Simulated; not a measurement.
**I(V) of Fe(100) / 1 layer LiH / Fe(100)**

How much leaks through the barrier in Fe(100) / 1 layer LiH / Fe(100)?

Calculated with an electronic-structure code; plane-wave DFT, PBE+D3(BJ), PAW files, collinear spin; relaxation of a short slab with its lowest layers held; PAW set soft_1, in the first sound run; inputs show where later runs differ.

## Step 1: The starting structure

The cell holds 10 atoms: 8 Fe, 1 H and 1 Li. Its edges and angles: a = 2.866 Å, b = 2.866 Å, c = 27.182 Å, α = 90.0°, β = 90.0°, γ = 90.0°. It derives from LiH and Fe. Vacuum lies along c.

As a file:

```cif
data_structure
_symmetry_space_group_name_H-M 'P 1'
_symmetry_Int_Tables_number 1
_cell_length_a 2.8665
_cell_length_b 2.8665
_cell_length_c 27.1820
_cell_angle_alpha 90.000
_cell_angle_beta 90.000
_cell_angle_gamma 90.000
_cell_volume 223.35
loop_
_atom_site_label
_atom_site_type_symbol
_atom_site_fract_x
_atom_site_fract_y
_atom_site_fract_z
_atom_site_occupancy
Fe1 Fe 0.50000 0.50000 0.22073 1
Fe2 Fe 0.00000 0.00000 0.27346 1
Fe3 Fe 0.50000 0.50000 0.32619 1
Fe4 Fe 0.00000 0.00000 0.37892 1
H5 H 0.00000 0.00000 0.44482 1
Li6 Li 0.50000 0.50000 0.44482 1
Fe7 Fe 0.00000 0.00000 0.51071 1
Fe8 Fe 0.50000 0.50000 0.56344 1
Fe9 Fe 0.00000 0.00000 0.61617 1
Fe10 Fe 0.50000 0.50000 0.66890 1
```

## Step 2: Relaxing the junction's middle

The distances at the junction aren't known in advance. A short slab of four layers a side finds them cheaply; its lowest layers are held. D3(BJ) dispersion is added in case the barrier binds weakly; it also acts between the metal's atoms, where it tends to overbind.

File input.yaml:

```yaml
crystal:
  lattice:
    - [2.8665, 0.0, 0.0]
    - [0.0, 2.8665, 0.0]
    - [0.0, 0.0, 27.1819618199]
  atoms:
    - { symbol: Fe, position: [0.5, 0.5, 0.2207346195], spin: 3.0 }
    - { symbol: Fe, position: [0.0, 0.0, 0.2734626018], spin: 3.0 }
    - { symbol: Fe, position: [0.5, 0.5, 0.326190584], spin: 3.0 }
    - { symbol: Fe, position: [0.0, 0.0, 0.3789185662], spin: 3.0 }
    - { symbol: H, position: [0.0, 0.0, 0.4448163451] }
    - { symbol: Li, position: [0.5, 0.5, 0.4448163451] }
    - { symbol: Fe, position: [0.0, 0.0, 0.510714124], spin: 3.0 }
    - { symbol: Fe, position: [0.5, 0.5, 0.5634421063], spin: 3.0 }
    - { symbol: Fe, position: [0.0, 0.0, 0.6161700885], spin: 3.0 }
    - { symbol: Fe, position: [0.5, 0.5, 0.6688980707], spin: 3.0 }
magnetization:
  spin_polarized: true
kpoints:
  mp_grid: { grid: [9, 9, 1] }
hamiltonian:
  xc: pbe
  dispersion: d3bj
  pseudopotentials: { kind: paw, paw: { folder: soft_1 } }
scf:
  occupations: { method: fermi_dirac, width: 0.1 }
relax:
  f_tol: 0.03
  max_steps: 80
  constraints: [{ sites: [0, 1] }]
output:
  write_potential: true
  write_density: true
  volumetric_format: npy
```

Command:

```console
$ dft run input.yaml --threads 4 --pin off --max-ram 15360MiB --backend cpu --events-out ev --progress --plain --runs-dir out
```

Numbers of over 12 decimals in the logs are rounded to 6 here.

What it wrote:

```text
Warning: crystal.symmetry: narrowed to the stabiliser of the relax constraints — unitary ops 16 → 8; lowered at sites 0, 1, 8, 9 (the operations that carried what is held of a site onto what its image site leaves free; the constrained walk keeps no symmetry that its constraints do not admit)
Engine: dft, x86_64-unknown-linux-gnu
Pseudopotentials: kind: paw
Pseudopotential: Fe, paw, valence charge 16, recommended cutoff 420 eV (normal), soft_1/Fe.paw
Pseudopotential: H, paw, valence charge 1, recommended cutoff 420 eV (normal), soft_1/H.paw
Pseudopotential: Li, paw, valence charge 3, recommended cutoff 420 eV (normal), soft_1/Li.paw
Functional definition: PBE
  parameter kappa = 0.804
  parameter beta = 0.066725
  exchange = pbe_x(kappa = kappa, mu = beta*pi^2/3)
  correlation = pbe_c(beta = beta)
Crystal: 10 atoms, lattice volume = 223.349 Å³
Basis set: ecut = 420 eV, 4383 PW (Γ), exchange–correlation on 40×40×384 points (8 copies of the dense FFT grid, shifted against one another)
Bands: 94, of which v1, the nominal top of the filled ones, is band 66 counted from 1 (65 counted from 0)
Symmetry: 8 space group operations
k-points: 15 of 81
Non-local potential: Fe, projectors of the file, l = 0: 3, l = 1: 2, l = 2: 3, l = 3: 1
Non-local potential: H, projectors of the file, l = 0: 2, l = 1: 1
Non-local potential: Li, projectors of the file, l = 0: 3, l = 1: 2, l = 2: 1
PAW form: soft (Blöchl's): semilocal exchange-correlation on the pseudo side does not see the compensation charge
PAW one-centre angular grid: Fe, 590 points (default); XC on 64 Gauss nodes
PAW one-centre angular grid: H, 110 points (default); XC on 64 Gauss nodes
PAW one-centre angular grid: Li, 110 points (default); XC on 96 Gauss nodes
Initial density: superposition of atomic densities (neutral atoms: chi_scale 0, normalization atom)
Starting moments: Σ|m| = 24 μB on 8 of 10 sites
Initial wavefunctions: pseudopotential atomic-orbital guess
Functional: x = pbe(κ = 0.804, μ = 0.219515), c = pbe(β = 0.066725)
SCF iter   1: F=—  HF=-36063.106903 eV  |F-HF|=—  |Δ(HF+E_count)|=         —  Δρ=4.27e-2 (↑2.26e-2 ↓4.27e-2)  dr2=3.78e1  dr2_m=8.25e-1  M=22.381 μB ∫|m|=22.852 μB  β_m=0.30  ethr=3.10e-3  ⟨swp⟩=8.6  Hψ=13005  notcnv=0  defer=120
Mixer restart at iter 1: flushing history
preconditioner: auto → LDOS  [metal: Δε(μ)=0.012 eV  Ē_g=7.091 eV  σ=0.100 eV  W_gap=0.03  n_scr=64 (ndim 8)  ℏωp=20.2 eV  f_vac=0.436  D(μ)=8.63/eV (n_scr^D=74)]
spin=Collinear: LDOS preconditioning applied to the charge; magnetization (m = ρ↑ − ρ↓) channel mixes plain (no charge-response kernel on spin).
SCF iter   2: F=—  HF=-36060.754588 eV  |F-HF|=—  |Δ(HF+E_count)|=    2.35e0  Δρ=2.37e-2 (↑1.17e-2 ↓2.37e-2)  dr2=1.08e1  dr2_m=4.57e-1  M=22.355 μB ∫|m|=23.016 μB  β_m=0.38  ethr=3.10e-3  ⟨swp⟩=2.5  Hψ=4706  notcnv=0  defer=278
SCF iter   3: F=—  HF=-36062.889535 eV  |F-HF|=—  |Δ(HF+E_count)|=    2.13e0  Δρ=9.33e-3 (↑6.48e-3 ↓9.33e-3)  dr2=6.38e-1  dr2_m=6.98e-2  M=21.913 μB ∫|m|=22.770 μB  β_m=0.40  ethr=3.10e-3  ⟨swp⟩=2.3  Hψ=3655  notcnv=0  defer=269
SCF iter   4: F=—  HF=-36063.549177 eV  |F-HF|=—  |Δ(HF+E_count)|=   6.60e-1  Δρ=4.45e-3 (↑4.45e-3 ↓4.42e-3)  dr2=1.20e-1  dr2_m=2.61e-2  M=21.703 μB ∫|m|=22.675 μB  β_m=0.70  ethr=4.84e-4  ⟨swp⟩=2.4  Hψ=4270  notcnv=0  defer=249
SCF iter   5: F=—  HF=-36063.935093 eV  |F-HF|=—  |Δ(HF+E_count)|=         —  Δρ=5.08e-3 (↑3.37e-3 ↓5.08e-3)  dr2=4.15e-2  dr2_m=3.27e-2  M=21.256 μB ∫|m|=22.331 μB  β_m=0.70  ethr=9.07e-5  ⟨swp⟩=2.3  Hψ=4663  notcnv=0  defer=249
SCF iter   6: F=—  HF=-36063.943651 eV  |F-HF|=—  |Δ(HF+E_count)|=   8.56e-3  Δρ=2.39e-3 (↑2.39e-3 ↓1.72e-3)  dr2=5.70e-3  dr2_m=7.28e-3  M=21.166 μB ∫|m|=22.251 μB  β_m=0.85  ethr=3.14e-5  ⟨swp⟩=2.0  Hψ=4583  notcnv=0  defer=253
SCF iter   7: F=—  HF=-36063.951153 eV  |F-HF|=—  |Δ(HF+E_count)|=   7.50e-3  Δρ=2.90e-3 (↑2.90e-3 ↓1.21e-3)  dr2=2.70e-2  dr2_m=2.78e-3  M=21.169 μB ∫|m|=22.239 μB  β_m=0.85  ethr=4.32e-6  ⟨swp⟩=2.6  Hψ=5480  notcnv=0  defer=253
SCF iter   8: F=—  HF=-36063.942492 eV  |F-HF|=—  |Δ(HF+E_count)|=   8.66e-3  Δρ=4.59e-4 (↑4.59e-4 ↓3.79e-4)  dr2=7.85e-4  dr2_m=1.49e-4  M=21.167 μB ∫|m|=22.234 μB  β_m=0.76  ethr=4.32e-6  ⟨swp⟩=2.2  Hψ=5343  notcnv=0  defer=253
SCF iter   9: F=—  HF=-36063.942278 eV  |F-HF|=—  |Δ(HF+E_count)|=   2.14e-4  Δρ=1.75e-4 (↑1.75e-4 ↓1.29e-4)  dr2=1.18e-4  dr2_m=1.69e-5  M=21.165 μB ∫|m|=22.230 μB  β_m=0.64  ethr=5.95e-7  ⟨swp⟩=2.4  Hψ=5056  notcnv=0  defer=253
SCF iter  10: F=—  HF=-36063.942247 eV  |F-HF|=—  |Δ(HF+E_count)|=   3.13e-5  Δρ=5.48e-5 (↑5.48e-5 ↓5.37e-5)  dr2=7.42e-6  dr2_m=3.75e-6  M=21.165 μB ∫|m|=22.228 μB  β_m=0.68  ethr=8.93e-8  ⟨swp⟩=3.0  Hψ=4969  notcnv=0  defer=253
SCF iter  11: F=-36063.942239 eV  HF=-36063.942250 eV  |F-HF|=1.11e-5  |Δ(HF+E_count)|=   3.01e-6  Δρ=5.04e-5 (↑3.97e-5 ↓5.04e-5)  dr2=1.20e-5  dr2_m=1.23e-6  M=21.165 μB ∫|m|=22.228 μB  ethr=5.62e-9  ⟨swp⟩=8.6  Hψ=21012  notcnv=0
WARN: dispersion: an atom stands within reach of a switch of its C6 between two reference coordination numbers of its element: through that C6 alone, e_disp changes by 0.025 eV or more while the distances to its neighbours run over a stretch of 0.05 Å that contains this geometry (sites counted from 0 in the run's list of atoms or, in a supercell that it derives, in that cell's: here a list of 10) — site 0 (Fe): coordination number 5.413 (about 4.92 to 5.90 with every neighbour 0.05 Å farther or nearer), switch near 5.393 between the references 9.138 (weight 0.77) and 1.648 (weight 0.23), e_disp changing by some 0.15 eV; [rest of the remark cut]
SCF 1 converged in 11 iterations: F = -36063.942239 eV  dr2 = 1.20e-5
  greatest PAW one-centre occupation: 1.001 electrons in one spin orbital (limit 2), on the Fe atom at site 0 (counted from 0), in its partial waves of l = 1
relax step   1: F+E_penalty+E_count = -36063.94223902 eV  Δ(F+E_penalty+E_count) = +0.000e0 eV  max|allowed force component| = 4.684e0 eV/Å  Δτ_max = 0.0000 Å  (11 SCF iters, dr2 threshold 2.25e-5 eV, accepted)
Initial density: handed on by an earlier stage of this run
Starting moments: Σ|m| = 24 μB on 8 of 10 sites; this step starts from the density that it was given
Initial wavefunctions: those handed on with the density
iter 1 solved again at ethr=6.98e-4 eV; its pass at ethr=3.10e-3 eV (dr2=9.21e-1 eV) is discarded
SCF iter   1: F=—  HF=-36063.973131 eV  |F-HF|=—  |Δ(HF+E_count)|=         —  Δρ=1.21e-2 (↑9.62e-3 ↓1.21e-2)  dr2=9.04e-1  dr2_m=1.93e-1  M=21.156 μB ∫|m|=22.275 μB  β_m=0.30  ethr=6.98e-4  ⟨swp⟩=1.1  Hψ=12075  notcnv=0  defer=184
[...]
preconditioner: auto → LDOS  [metal: Δε(μ)=0.005 eV  Ē_g=6.677 eV  σ=0.100 eV  W_gap=0.01  n_scr=14 (ndim 8)  ℏωp=20.2 eV  f_vac=0.466  D(μ)=11.42/eV (n_scr^D=102)]
spin=Collinear: LDOS preconditioning applied to the charge; magnetization (m = ρ↑ − ρ↓) channel mixes plain (no charge-response kernel on spin).
SCF iter   2: F=—  HF=-36064.277922 eV  |F-HF|=—  |Δ(HF+E_count)|=   5.03e-4  Δρ=3.43e-4 (↑2.87e-4 ↓3.43e-4)  dr2=1.58e-4  dr2_m=1.72e-4  M=18.788 μB ∫|m|=19.854 μB  β_m=0.57  ethr=1.25e-6  ⟨swp⟩=2.0  Hψ=4045  notcnv=0  defer=272
SCF iter   3: F=—  HF=-36064.278052 eV  |F-HF|=—  |Δ(HF+E_count)|=         —  Δρ=3.66e-4 (↑3.66e-4 ↓2.31e-4)  dr2=5.91e-5  dr2_m=1.70e-4  M=18.802 μB ∫|m|=19.868 μB  β_m=0.57  ethr=1.19e-7  ⟨swp⟩=2.5  Hψ=4888  notcnv=0  defer=272
Mixer restart at iter 3: flushing history
SCF iter   4: F=—  HF=-36064.278047 eV  |F-HF|=—  |Δ(HF+E_count)|=   5.16e-6  Δρ=1.42e-4 (↑1.07e-4 ↓1.42e-4)  dr2=4.18e-5  dr2_m=2.37e-5  M=18.798 μB ∫|m|=19.864 μB  β_m=0.61  ethr=4.47e-8  ⟨swp⟩=2.8  Hψ=5283  notcnv=0  defer=272
SCF iter   5: F=—  HF=-36064.278063 eV  |F-HF|=—  |Δ(HF+E_count)|=   1.65e-5  Δρ=2.15e-4 (↑2.15e-4 ↓1.19e-4)  dr2=2.25e-5  dr2_m=5.39e-5  M=18.806 μB ∫|m|=19.872 μB  β_m=0.47  ethr=3.16e-8  ⟨swp⟩=2.3  Hψ=4944  notcnv=0  defer=272
SCF iter   6: F=—  HF=-36064.278052 eV  |F-HF|=—  |Δ(HF+E_count)|=   1.09e-5  Δρ=6.79e-5 (↑6.79e-5 ↓5.85e-5)  dr2=9.22e-7  dr2_m=7.93e-6  M=18.807 μB ∫|m|=19.874 μB  β_m=0.81  ethr=1.71e-8  ⟨swp⟩=2.4  Hψ=4822  notcnv=0  defer=272
SCF iter   7: F=—  HF=-36064.278055 eV  |F-HF|=—  |Δ(HF+E_count)|=   2.41e-6  Δρ=4.74e-5 (↑4.74e-5 ↓2.44e-5)  dr2=7.09e-6  dr2_m=1.03e-6  M=18.810 μB ∫|m|=19.878 μB  β_m=0.69  ethr=6.99e-10  ⟨swp⟩=3.0  Hψ=6004  notcnv=0  defer=272
SCF iter   8: F=—  HF=-36064.278052 eV  |F-HF|=—  |Δ(HF+E_count)|=   2.36e-6  Δρ=1.11e-5 (↑1.11e-5 ↓9.14e-6)  dr2=5.84e-7  dr2_m=1.82e-7  M=18.810 μB ∫|m|=19.877 μB  β_m=0.85  ethr=6.99e-10  ⟨swp⟩=3.0  Hψ=5244  notcnv=0  defer=272
SCF iter   9: F=—  HF=-36064.278052 eV  |F-HF|=—  |Δ(HF+E_count)|=   1.50e-7  Δρ=1.81e-5 (↑1.81e-5 ↓1.00e-5)  dr2=9.24e-7  dr2_m=3.48e-7  M=18.810 μB ∫|m|=19.877 μB  β_m=0.73  ethr=4.42e-10  ⟨swp⟩=2.1  Hψ=4372  notcnv=0  defer=272
SCF iter  10: F=—  HF=-36064.278052 eV  |F-HF|=—  |Δ(HF+E_count)|=   1.40e-7  Δρ=4.28e-6 (↑4.28e-6 ↓3.66e-6)  dr2=1.76e-7  dr2_m=2.46e-8  M=18.810 μB ∫|m|=19.877 μB  β_m=0.78  ethr=4.42e-10  ⟨swp⟩=2.0  Hψ=3678  notcnv=0  defer=272
SCF iter  11: F=—  HF=-36064.278052 eV  |F-HF|=—  |Δ(HF+E_count)|=   1.04e-8  Δρ=6.80e-6 (↑6.80e-6 ↓3.53e-6)  dr2=8.81e-8  dr2_m=4.90e-8  M=18.810 μB ∫|m|=19.877 μB  β_m=0.81  ethr=1.34e-10  ⟨swp⟩=2.0  Hψ=3642  notcnv=0  defer=272
SCF iter  12: F=-36064.278052 eV  HF=-36064.278052 eV  |F-HF|=6.88e-8  |Δ(HF+E_count)|=   1.31e-8  Δρ=3.17e-6 (↑2.13e-6 ↓3.17e-6)  dr2=6.90e-8  dr2_m=1.98e-9  M=18.810 μB ∫|m|=19.877 μB  ethr=6.67e-11  ⟨swp⟩=7.7  Hψ=17296  notcnv=0
WARN: dispersion: an atom stands within reach of a switch of its C6 between two reference coordination numbers of its element: through that C6 alone, e_disp changes by 0.025 eV or more while the distances to its neighbours run over a stretch of 0.05 Å that contains this geometry (sites counted from 0 in the run's list of atoms or, in a supercell that it derives, in that cell's: here a list of 10) — site 0 (Fe): coordination number 5.337 (about 4.86 to 5.82 with every neighbour 0.05 Å farther or nearer), switch near 5.393 between the references 1.648 (weight 0.97) and 9.138 (weight 0.03), e_disp changing by some 0.15 eV; [rest of the remark cut]
SCF 15 converged in 12 iterations: F = -36064.278052 eV  dr2 = 6.90e-8
relax step  15: F+E_penalty+E_count = -36064.27805225 eV  Δ(F+E_penalty+E_count) = -1.116e-4 eV  max|allowed force component| = 1.706e-2 eV/Å  Δτ_max = 0.0091 Å  (12 SCF iters, accepted)
NSCF: frozen V_eff on 15 k-points
the band table was solved once a step of the walk had ended and its energy, with any forces and stress, was formed, with the checks that follow a solve (15516 applications of the Hamiltonian). They found nothing against the state; the energy, forces and stress were not computed again (output.eigenvalues in the input reference)
WARN: The output density's exchange-correlation potential varies sharply where the density is thin. Do not read a vacuum level from v_tot or v_xc, or from such a field of the output density. On a cell that repeats whose density bears no net charge and no dipole along the vacuum's axis use v_es (v_loc + v_h of the components); under efield.dipole_correction with no amplitude use v_es + v_field, which holds any externa [...]
SCF converged after 12 iterations
Magnetization: 18.8097 μB (75.4049 up, 56.5951 down)
Absolute magnetization: 19.8789 μB (∫|ρ↑−ρ↓|, with the PAW one-centre terms)
Spin contamination: 0.3717 ħ² per cell (⟨S²⟩ above its minimum at these occupations)
Per-site moments (μB) at R_I (Å): [(2.959618, 1.024016), (2.456560, 1.024016), (2.130573, 0.979327), (1.831567, 0.696476), (-0.015574, 0.686241), (-0.021646, 0.836105), (1.492572, 0.686241), (2.015363, 0.972751), (2.441248, 1.025663), (2.967203, 1.025663)]
Free energy (F): -36064.278052 eV
Harris-Foulkes:  -36064.278052 eV  (|F-HF|=6.88e-8)
Internal energy: -36063.905812 eV  (E = F + TS)
E sigma→0 (E₀):  -36064.091932 eV
Entropy (-TS):   -0.372240 eV (-37.224 meV/atom)
Fermi energy:    5.749160 eV
--- Per-component energies (eV) ---
  E_band       = -3406.892364
  E_kinetic    = 2666.324600
  E_local      = -234659.947735  (includes V_loc(G=0)·N_el)
  E_nonlocal   = 2308.595346
  E_hartree    = 115030.902209
  E_xc         = -896.653023
  E_vxc        = -1151.413873  (∫ρ·V_xc dr)
  E_paw        = -11087.381140  (= ΣΔE_a)
  E_vpaw       = -2632.263504  (= ΣTr[D̂ρ^β])
  E_aug_tail   = -0.009017  (compensation charges beyond the density's cutoff)
  E_ewald      = 90577.135566
  E_disp       = -2.872617  (pairwise vdW)
  E_smearing   = -0.372240  (= −TS)
  E_closure    = 0.000000  (closes the sum)
  Σ components = -36064.278052   (vs F -36064.278052, Δ=0.00e0)
--- Forces (eV/Å), atoms counted from 1 ---
  atom   1  Fe    -0.00000000     0.00000000    -0.33858264
  atom   2  Fe     0.00000000     0.00000000     0.33908359
  atom   3  Fe     0.00000000     0.00000000     0.00010216
  atom   4  Fe    -0.00000000     0.00000000    -0.00443832
  atom   5  H      0.00000000    -0.00000000     0.00751571
  atom   6  Li     0.00000000    -0.00000000     0.00039615
  atom   7  Fe    -0.00000000     0.00000000    -0.00177340
  atom   8  Fe     0.00000000    -0.00000000     0.01705991
  atom   9  Fe    -0.00000000     0.00000000    -0.01086780
  atom  10  Fe    -0.00000000     0.00000000    -0.00852407
  max |Σ_I F_I| component: 2.87e-5 eV/Å
--- Band table (eV; the first three rows and the last of 30) ---
  k-point 0 ↑: bands = [... 62 lower, 4.1122, 4.1122, 4.2162, 4.2162, 4.4194, 4.5104, 4.7092, 4.8946, ... 24 higher]
  k-point 1 ↑: bands = [... 62 lower, 4.1128, 4.1149, 4.4280, 4.4810, 4.4834, 4.5531, 4.6649, 4.7321, ... 24 higher]
  k-point 2 ↑: bands = [... 62 lower, 4.2248, 4.2653, 4.3965, 4.4130, 4.5825, 4.6340, 4.7178, 4.7256, ... 24 higher]
  k-point 14 ↓: bands = [... 62 lower, 7.1327, 7.2883, 7.3492, 7.3797, 7.4525, 7.5072, 7.5244, 7.6031, ... 24 higher]
--- Relaxed structure (15 steps of the walk, 12 accepted, 0 SCFs on fresh bases) ---
  F+E_penalty+E_count = -36064.27805225 eV   max|allowed force component| = 1.706e-2 eV/Å
  atoms:
    - { symbol: Fe, position: [0.5, 0.5, 0.220735] }
    - { symbol: Fe, position: [0.0, 0.0, 0.273463] }
    - { symbol: Fe, position: [0.5, 0.5, 0.328522] }
    - { symbol: Fe, position: [-9.064067993058529e-18, 0, 0.373999] }
    - { symbol: H, position: [-1.6032016521042974e-17, 0, 0.436115] }
    - { symbol: Li, position: [0.5, 0.5, 0.436105] }
    - { symbol: Fe, position: [-2.4681772564399035e-17, 0, 0.497317] }
    - { symbol: Fe, position: [0.5, 0.5, 0.541657] }
    - { symbol: Fe, position: [-3.6686134477840336e-17, 0, 0.596258] }
    - { symbol: Fe, position: [0.5, 0.5, 0.649240] }
```

It took 6.5 min on 4 threads of Intel Xeon Platinum 8259CL at 2.50GHz (Skylake/Cascade Lake), shared host; peak memory 1.1 GiB; 25 min of CPU time.

Step by step:

```
step  energy less that of the first step (eV)  largest force component (eV/Å)
   1                                   0.0000                          4.6843
   2                                  -0.0304                          1.2650
   3                                  -0.1270                          1.0943
   4                                  -0.2737                          0.5073
   5                                  -0.1795                          0.2243
   6                                  -0.1619                          0.2617
   7                                  -0.1564                          1.0319
   8                                  -0.2836                          0.2796
   9                                  -0.3033                          0.2416
  10                                  -0.3227                          0.1649
  11                                  -0.3320                          0.7801
  12                                  -0.3346                          0.3340
  13                                  -0.3356                          0.0988
  14                                  -0.3357                          0.0775
  15                                  -0.3358                          0.0171
```

Relaxation steps 5, 6, 7 were tried and not accepted.

The atoms that moved most (Å):

```
atom     dx     dy      dz  length
 Fe8  0.000  0.000  -0.592   0.592
 Fe9  0.000  0.000  -0.541   0.541
Fe10  0.000  0.000  -0.534   0.534
 Fe7  0.000  0.000  -0.364   0.364
 Li6  0.000  0.000  -0.237   0.237
  H5  0.000  0.000  -0.237   0.237
 Fe4  0.000  0.000  -0.134   0.134
 Fe3  0.000  0.000   0.063   0.063
```

Final coordinates:

```cif
data_structure
_symmetry_space_group_name_H-M 'P 1'
_symmetry_Int_Tables_number 1
_cell_length_a 2.8665
_cell_length_b 2.8665
_cell_length_c 27.1820
_cell_angle_alpha 90.000
_cell_angle_beta 90.000
_cell_angle_gamma 90.000
_cell_volume 223.35
loop_
_atom_site_label
_atom_site_type_symbol
_atom_site_fract_x
_atom_site_fract_y
_atom_site_fract_z
_atom_site_occupancy
Fe1 Fe 0.50000 0.50000 0.22073 1
Fe2 Fe 0.00000 0.00000 0.27346 1
Fe3 Fe 0.50000 0.50000 0.32852 1
Fe4 Fe 0.00000 0.00000 0.37400 1
H5 H 0.00000 0.00000 0.43611 1
Li6 Li 0.50000 0.50000 0.43610 1
Fe7 Fe 0.00000 0.00000 0.49732 1
Fe8 Fe 0.50000 0.50000 0.54166 1
Fe9 Fe 0.00000 0.00000 0.59626 1
Fe10 Fe 0.50000 0.50000 0.64924 1
```

Numbers from this step:

* free energy: -36064.2781 eV
* energy at zero smearing: -36064.0919 eV
* Fermi energy: 5.749 eV
* magnetization: 18.81 μB
* absolute magnetization: 19.88 μB

The largest force component on a free atom ends at 0.017 eV/Å, under the tolerance of 0.03, after 15 steps.

[end of part 1 of 3]

[Logs are printed without paths, hosts, clocks, repeated set-up lines and the standing remarks that a program may print on its own settings, such as how far it seeks lower states.]

[Hosts, paths, dates, database ids (printed as entryN), source tags and the programs' standing remarks are cut or masked in the printed files.]
